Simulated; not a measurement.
**TiSe2 in the CdI2 structure: does it carry moments?**

Several magnetic starts are tried on TiSe2 in the CdI2 structure.

Main program and level: unnamed code; PBEsol with U = 3.3 eV on Ti d; plane waves, collinear spin, no spin–orbit coupling.

## 1. Set-up

It takes space group P-3m1 (No. 164, trigonal). The conventional cell has a = 3.585 Å, b = 3.585 Å, c = 5.928 Å, α = 90.00°, β = 90.00°, γ = 120.00°. Nearest to Ti lie 6 Se at 2.57 Å. Se has 3 Ti at 2.57 Å nearest. CdI2 prototype, lattice guessed from radii. Farther neighbours and most contacts between anions are not listed.

This cell was built for the study (CdI2 prototype, lattice guessed from radii), not taken from an experiment; the compound need not form in this structure.

The cell was relaxed beforehand under PBE with U = 3.45 eV on Ti d, D3(BJ) dispersion, from parallel moments.

## 2. Which atoms carry moments

One run in the crystal's own cell, under PBEsol with U = 3.3 eV on Ti d, shows which elements keep a moment. Transition or f elements with 0.3 μB or more enter the spin model; moments induced on other atoms do not.

File input.yaml:

```yaml
crystal:
  lattice:
    - [3.585065097, -2.8038e-05, 0.0]
    - [-1.792508267, 3.104771467, 0.0]
    - [0.0, 0.0, 5.928145653]
  atoms:
    - { symbol: Ti, position: [0.0, 0.0, 0.0], spin: 1.0 }
    - { symbol: Se, position: [0.333333333, 0.666666667, 0.257451531] }
    - { symbol: Se, position: [0.666666667, 0.333333333, 0.742548469] }
magnetization:
  spin_polarized: true
kpoints:
  mp_grid: { grid: [8, 8, 5] }
hamiltonian:
  xc: pbesol
  hubbard: { sites: [{ species: Ti, l: d, u_eff: 3.3 }] }
scf:
  occupations: { method: fermi_dirac, width: 0.05 }
output:
  eigenvalues: true
```

The run is started by

```console
> dft run input.yaml --threads 1 --pin off --max-ram 3072MiB --backend cpu --events-out ev --progress --plain --runs-dir out
```

Numbers of over 12 decimals in the logs are rounded to 6 here.

The log of the run:

```text
Ti: projections on atomic orbitals take those of the free atom [Ne] 3s2 3p6 3d2 4s2, of charge +0.00 (hamiltonian.pseudopotentials.projection_atoms); the dataset's partial waves leave at most 4.1e-7 of an orbital's norm unspanned inside its sphere
Se: projections on atomic orbitals take those of the free atom [Ar] 3d10 4s2 4p4, of charge +0.00 (hamiltonian.pseudopotentials.projection_atoms); the dataset's partial waves leave at most 2.3e-6 of an orbital's norm unspanned inside its sphere
Engine: dft, aarch64-unknown-linux-gnu
Pseudopotentials: kind: paw
Pseudopotential: Ti, paw, valence charge 12, recommended cutoff 420 eV (normal), Ti.paw
Pseudopotential: Se, paw, valence charge 16, recommended cutoff 420 eV (normal), Se.paw
Functional definition: PBEsol
  exchange = pbesol_x
  correlation = pbesol_c
Crystal: 3 atoms, lattice volume = 65.985 Å³
Basis set: ecut = 420 eV, 1285 PW (Γ)
Bands: 27, of which v1, the nominal top of the filled ones, is band 22 counted from 1 (21 counted from 0)
Symmetry: 12 space group operations
Space group: P-3m1 (ITA 164), of the structure as read, at distance tolerance 4.0e-5 Å
Magnetic group: BNS 164.85 (UNI 1315), of the structure as read, at distance tolerance 4.0e-5 Å
k-points: 40 of 320
Non-local potential: Ti, projectors of the file, l = 0: 3, l = 1: 2, l = 2: 3, l = 3: 1
Non-local potential: Se, projectors of the file, l = 0: 2, l = 1: 2, l = 2: 3, l = 3: 1
PAW form: soft (Blöchl's): semilocal exchange-correlation on the pseudo side does not see the compensation charge
PAW frozen core: Ti, regenerated for the run's functional, and the local potential with it (the file was generated under x = pbe(κ = 0.804, μ = 0.219515), c = pbe(β = 0.066725))
PAW frozen core: Se, regenerated for the run's functional, and the local potential with it (the file was generated under x = pbe(κ = 0.804, μ = 0.219515), c = pbe(β = 0.066725))
PAW one-centre angular grid: Ti, 590 points (default); XC on 64 Gauss nodes
PAW one-centre angular grid: Se, 590 points (default); XC on 64 Gauss nodes
Initial density: superposition of atomic densities (chi_scale 0.1, normalization cell, long waves kept (reshape's long-wave potential 0.04 eV rms))
Starting moments: Σ|m| = 1 μB on 1 of 3 sites
Initial wavefunctions: pseudopotential atomic-orbital guess
Functional: x = pbesol(κ = 0.804, μ = 0.123457), c = pbesol(β = 0.046)
SCF iter   1: F=—  HF=-13323.095501 eV  |F-HF|=—  |Δ(HF+E_count)|=         —  Δρ=3.09e-2 (↑2.40e-2 ↓3.09e-2)  dr2=4.66e0  dr2_m=1.32e-1  M=0.370 μB ∫|m|=1.001 μB  β_m=0.30  ethr=3.10e-3  ⟨swp⟩=5.8  Hψ=8187  notcnv=0
[...]
iter 20 did not close the SCF: its close was put off for a magnetic moment that had not settled (scf_convergence_deferred on its scf_iter line)
SCF iter  20: F=-13322.659521 eV  HF=-13322.659521 eV  |F-HF|=3.42e-10  |Δ(HF+E_count)|=   6.20e-9  Δρ=5.75e-7 (↑5.75e-7 ↓4.92e-7)  dr2=5.73e-10  dr2_m=8.78e-11  M=0.000 μB ∫|m|=0.000 μB  β_m=0.99  ethr=6.48e-11  ⟨swp⟩=1.0  Hψ=5026  notcnv=0
SCF iter  21: F=-13322.659521 eV  HF=-13322.659521 eV  |F-HF|=5.46e-12  |Δ(HF+E_count)|=   1.14e-9  Δρ=2.09e-7 (↑2.09e-7 ↓1.77e-7)  dr2=1.26e-10  dr2_m=8.45e-12  M=0.000 μB ∫|m|=0.000 μB  ethr=1.30e-12  ⟨swp⟩=1.1  Hψ=5858  notcnv=0
SCF 1 converged in 21 iterations: F = -13322.659521 eV  dr2 = 1.26e-10
[...]
WARN: the starting moments were not kept: the SCF closed with an absolute magnetisation of 1.4e-5 μB, where they sum to 1 μB in size (1 site). That is at most 0.1 of that sum. Measured as dr2_m measures the in/out step, that magnetisation stands 4.3e-11 eV from none, at or under the dr2_threshold of 1.0e-7 eV: it is no larger than a step whose dr2_m would equal this threshold. The system may hold no moment; this SCF  [...]
SCF converged after 21 iterations
Magnetization: 0.0000 μB (22.0000 up, 22.0000 down)
Absolute magnetization: 0.0000 μB (∫|ρ↑−ρ↓|, with the PAW one-centre terms)
Spin contamination: 0.0000 ħ² per cell (⟨S²⟩ above its minimum at these occupations)
Per-site moments (μB) at R_I (Å): [(6.27076865261304e-6, 1.060819), (-1.4493514803037028e-6, 1.060819), (-1.449351480458551e-6, 1.060819)]
Free energy (F): -13322.659521 eV
Harris-Foulkes:  -13322.659521 eV  (|F-HF|=5.46e-12)
Internal energy: -13322.654334 eV  (E = F + TS)
E sigma→0 (E₀):  -13322.656928 eV
Entropy (-TS):   -0.005186 eV (-1.729 meV/atom)
Fermi energy:    9.774685 eV
--- Per-component energies (eV) ---
  E_band       = -934.624152
  E_kinetic    = 507.687314
  E_local      = -5773.245923  (includes V_loc(G=0)·N_el)
  E_nonlocal   = -1179.023436
  E_hartree    = 2779.081236
  E_xc         = -304.180389
  E_vxc        = -318.717052  (∫ρ·V_xc dr)
  E_hubbard    = 2.856344  (on-site DFT+U / exact-exchange correction)
  E_vhub       = 1.483802  (the Hubbard potential's part of the band-sum identity)
  E_paw        = -4755.819795  (= ΣΔE_a)
  E_vpaw       = 269.029679  (= ΣTr[D̂ρ^β])
  E_aug_tail   = -0.001094  (compensation charges beyond the density's cutoff)
  E_ewald      = -4602.164877
  E_core_change = 2.156285  (= ΣΔE_core)
  E_smearing   = -0.005186  (= −TS)
  E_closure    = -0.000000  (closes the sum)
  Σ components = -13322.659521   (vs F -13322.659521, Δ=0.00e0)
--- Band table (eV; the first three rows and the last of 80) ---
  k-point 0 ↑: bands = [... 18 lower, 7.0051, 9.7988, 9.8248, 9.8248, 10.2273, 10.2273, 10.5715, 12.4860, ... 1 higher]
  k-point 1 ↑: bands = [... 18 lower, 7.0245, 8.8346, 9.7342, 9.7342, 10.2282, 10.2282, 10.8575, 12.6057, ... 1 higher]
  k-point 2 ↑: bands = [... 18 lower, 7.0573, 7.3553, 9.6007, 9.6007, 10.2242, 10.2242, 10.9901, 12.7962, ... 1 higher]
  k-point 39 ↓: bands = [... 18 lower, 6.0326, 6.5038, 7.2559, 7.5117, 10.6986, 11.0936, 11.1380, 12.1095, ... 1 higher]
Occupation matrices written to <dir>
```

It took 27 s on 1 thread of Arm Neoverse N1, shared host; peak memory 0.43 GiB.

No atom keeps a moment above 0.05 μB.

The run ends non-magnetic; no element reaches 0.3 μB.

## 3. Parallel start

The parallel start is run again with a narrower occupation width, which is kinder to small moments.

Changes to input.yaml since step 2:

```diff
@@ -17,3 +17,3 @@
 scf:
-  occupations: { method: fermi_dirac, width: 0.05 }
+  occupations: { method: fermi_dirac, width: 0.04 }
 output:
```

The log of the run:

```text
[...]
Crystal: 3 atoms, lattice volume = 65.985 Å³
Basis set: ecut = 420 eV, 1285 PW (Γ)
Bands: 27, of which v1, the nominal top of the filled ones, is band 22 counted from 1 (21 counted from 0)
[... 1 set-up line left out ...]
[...]
k-points: 40 of 320
[...]
Starting moments: Σ|m| = 1 μB on 1 of 3 sites
[...]
SCF iter   1: F=—  HF=-13323.092415 eV  |F-HF|=—  |Δ(HF+E_count)|=         —  Δρ=3.09e-2 (↑2.40e-2 ↓3.09e-2)  dr2=4.64e0  dr2_m=1.33e-1  M=0.364 μB ∫|m|=1.000 μB  β_m=0.30  ethr=3.10e-3  ⟨swp⟩=5.9  Hψ=8234  notcnv=0
[...]
SCF iter  21: F=-13322.658585 eV  HF=-13322.658585 eV  |F-HF|=2.36e-11  |Δ(HF+E_count)|=  6.89e-10  Δρ=1.27e-7 (↑1.27e-7 ↓1.03e-7)  dr2=3.43e-11  dr2_m=3.43e-12  M=0.000 μB ∫|m|=0.000 μB  ethr=7.52e-12  ⟨swp⟩=1.0  Hψ=4948  notcnv=0
SCF 1 converged in 21 iterations: F = -13322.658585 eV  dr2 = 3.43e-11
[...]
SCF converged after 21 iterations
Magnetization: 0.0000 μB (22.0000 up, 22.0000 down)
Absolute magnetization: 0.0000 μB (∫|ρ↑−ρ↓|, with the PAW one-centre terms)
[...]
Per-site moments (μB) at R_I (Å): [(5.342238245818754e-6, 1.060819), (-1.3298250577426782e-6, 1.060819), (-1.3298250576687318e-6, 1.060819)]
Free energy (F): -13322.658585 eV
[...]
Internal energy: -13322.655246 eV  (E = F + TS)
E sigma→0 (E₀):  -13322.656915 eV
Entropy (-TS):   -0.003339 eV (-1.113 meV/atom)
Fermi energy:    9.783222 eV
[...]
--- Band table (eV; the first three rows and the last of 80) ---
  k-point 0 ↑: bands = [... 18 lower, 7.0037, 9.7997, 9.8256, 9.8256, 10.2260, 10.2260, 10.5704, 12.4847, ... 1 higher]
  k-point 1 ↑: bands = [... 18 lower, 7.0231, 8.8353, 9.7350, 9.7350, 10.2270, 10.2270, 10.8565, 12.6044, ... 1 higher]
  k-point 2 ↑: bands = [... 18 lower, 7.0558, 7.3560, 9.6015, 9.6015, 10.2229, 10.2229, 10.9890, 12.7948, ... 1 higher]
  k-point 39 ↓: bands = [... 18 lower, 6.0329, 6.5040, 7.2553, 7.5113, 10.6975, 11.0921, 11.1365, 12.1076, ... 1 higher]
Occupation matrices written to <dir>
```

Wall time 27 s (1 thread); peak memory 0.43 GiB.

No atom keeps a moment above 0.05 μB.

The run ends non-magnetic.

## 4. Compensated q=(0,0,1/2) +− start

Some crystals lose a parallel moment but keep an opposed one, so this pattern is tried.

input.yaml, the sections that differ from step 3:

```yaml
crystal:
  lattice:
    - [3.585065097, -2.8038e-05, 0.0]
    - [-1.792508267, 3.104771467, 0.0]
    - [0.0, 0.0, 11.856291306]
  atoms:
    - { symbol: Ti, position: [0.0, 0.0, 0.0], spin: 1.0 }
    - { symbol: Ti, position: [0.0, 0.0, 0.5], spin: -1.0 }
    - { symbol: Se, position: [0.333333333, 0.666666667, 0.1287257655] }
    - { symbol: Se, position: [0.333333333, 0.666666667, 0.6287257655] }
    - { symbol: Se, position: [0.666666667, 0.333333333, 0.3712742345] }
    - { symbol: Se, position: [0.666666667, 0.333333333, 0.8712742345] }
kpoints:
  mp_grid: { grid: [8, 8, 3] }
output:
  eigenvalues: true
  write_density: true
  write_potential: true
  elf: true
  volumetric_format: npy
# magnetization, hamiltonian, scf: as in step 3
```

The log of the run:

```text
[...]
Crystal: 6 atoms, lattice volume = 131.970 Å³
Basis set: ecut = 420 eV, 2553 PW (Γ)
Bands: 54, of which v1, the nominal top of the filled ones, is band 44 counted from 1 (43 counted from 0)
[... 1 set-up line left out ...]
[...]
k-points: 25 of 192
[...]
Starting moments: Σ|m| = 2 μB on 2 of 6 sites
[...]
k-point 1 ↑: bands = [... 40 lower, 9.6371, 9.6371, 9.7592, 9.7592, 10.2247, 10.2247, 10.2273, 10.2273, ... 6 higher]
  k-point 2 ↑: bands = [... 40 lower, 8.4628, 9.0616, 9.1690, 9.6250, 10.3211, 10.3213, 10.7305, 10.7732, ... 6 higher]
  k-point 24 ↓: bands = [... 40 lower, 7.0246, 7.1953, 7.2553, 7.4506, 10.7183, 10.8017, 11.0900, 11.0905, ... 6 higher]
Occupation matrices written to <dir>
[key lines of the parts left out:]
SCF converged after 20 iterations
Magnetization: 0.0000 μB (44.0000 up, 44.0000 down)
Free energy (F): -26645.317504 eV
Fermi energy:    9.782590 eV
```

Wall time 88 s (1 thread); peak memory 0.7 GiB.

No atom keeps a moment above 0.05 μB.

The run ends non-magnetic.

## 5. Compensated q=(0,1/2,1/2) +− start

Some crystals lose a parallel moment but keep an opposed one, so this pattern is tried.

This run holds the same structure in another cell (b 3.585 → 7.170 Å, c 11.856 → 6.928 Å, α 90.0 → 58.8°, β 90.0 → 105.0°).

input.yaml, the sections that differ from step 4:

```yaml
crystal:
  lattice:
    - [3.585065097, -2.8038e-05, 0.0]
    - [-3.585016534, 6.209542934, 0.0]
    - [-1.792508267, 3.104771467, 5.928145653]
  atoms:
    - { symbol: Ti, position: [0.0, 0.0, 0.0], spin: 1.0 }
    - { symbol: Ti, position: [0.0, 0.5, 0.0], spin: -1.0 }
    - { symbol: Se, position: [0.333333333, 0.204607568, 0.257451531] }
    - { symbol: Se, position: [0.333333333, 0.704607568, 0.257451531] }
    - { symbol: Se, position: [0.666666667, 0.795392432, 0.742548469] }
    - { symbol: Se, position: [0.666666667, 0.295392432, 0.742548469] }
kpoints:
  mp_grid: { grid: [10, 5, 10] }
output:
  eigenvalues: true
# magnetization, hamiltonian, scf: as in step 4
```

The log of the run:

```text
[...]
Crystal: 6 atoms, lattice volume = 131.970 Å³
Basis set: ecut = 420 eV, 2581 PW (Γ)
Bands: 54, of which v1, the nominal top of the filled ones, is band 44 counted from 1 (43 counted from 0)
Symmetry: 4 space group operations
[...]
k-points: 141 of 500
[...]
Starting moments: Σ|m| = 2 μB on 2 of 6 sites
[...]
k-point 0 ↑: bands = [... 40 lower, 8.3616, 9.7847, 9.7993, 9.8249, 9.8249, 10.2259, 10.2259, 10.5733, ... 6 higher]
  k-point 1 ↑: bands = [... 40 lower, 8.3229, 9.4819, 9.7990, 9.7991, 9.8114, 10.2265, 10.2266, 10.7038, ... 6 higher]
  k-point 2 ↑: bands = [... 40 lower, 8.2203, 8.8353, 9.7343, 9.7343, 9.8624, 10.2268, 10.2268, 10.8591, ... 6 higher]
  k-point 140 ↓: bands = [... 40 lower, 7.0185, 7.1961, 7.5092, 7.8373, 10.5777, 10.7133, 10.8970, 11.1240, ... 6 higher]
Occupation matrices written to <dir>
[key lines of the parts left out:]
SCF converged after 21 iterations
Magnetization: 0.0000 μB (44.0000 up, 44.0000 down)
Free energy (F): -26645.326685 eV
Fermi energy:    9.776948 eV
```

The job ended after 8.3 min (1 thread; peak memory 2.2 GiB).

No atom keeps a moment above 0.05 μB.

The run ends non-magnetic.

## 6. Summary of results

```yaml
start_parallel: non-magnetic
start_compensated_q_0_0_1_over_2: non-magnetic
start_compensated_q_0_1_over_2_1_over_2: non-magnetic
```

**Reading.** TiSe2 in the CdI2 structure keeps no moment at this level from any start that finished. The cell was built from a prototype and relaxed; a distortion that needs a larger cell, or another structure that the compound may prefer, is not captured.

[Logs and program files are shortened in this print: banners, set-up blocks, solver, clock and traceback lines can be left out without a mark of their own.]

[Logs are printed without paths, hosts, clocks, repeated set-up lines and the standing remarks that a program may print on its own settings, such as how far it seeks lower states.]

[Hosts, paths, dates, database ids (printed as entryN), source tags and the programs' standing remarks are cut or masked in the printed files.]

[Where a cell is said to come from a database of computed structures, the database is the Materials Project.]
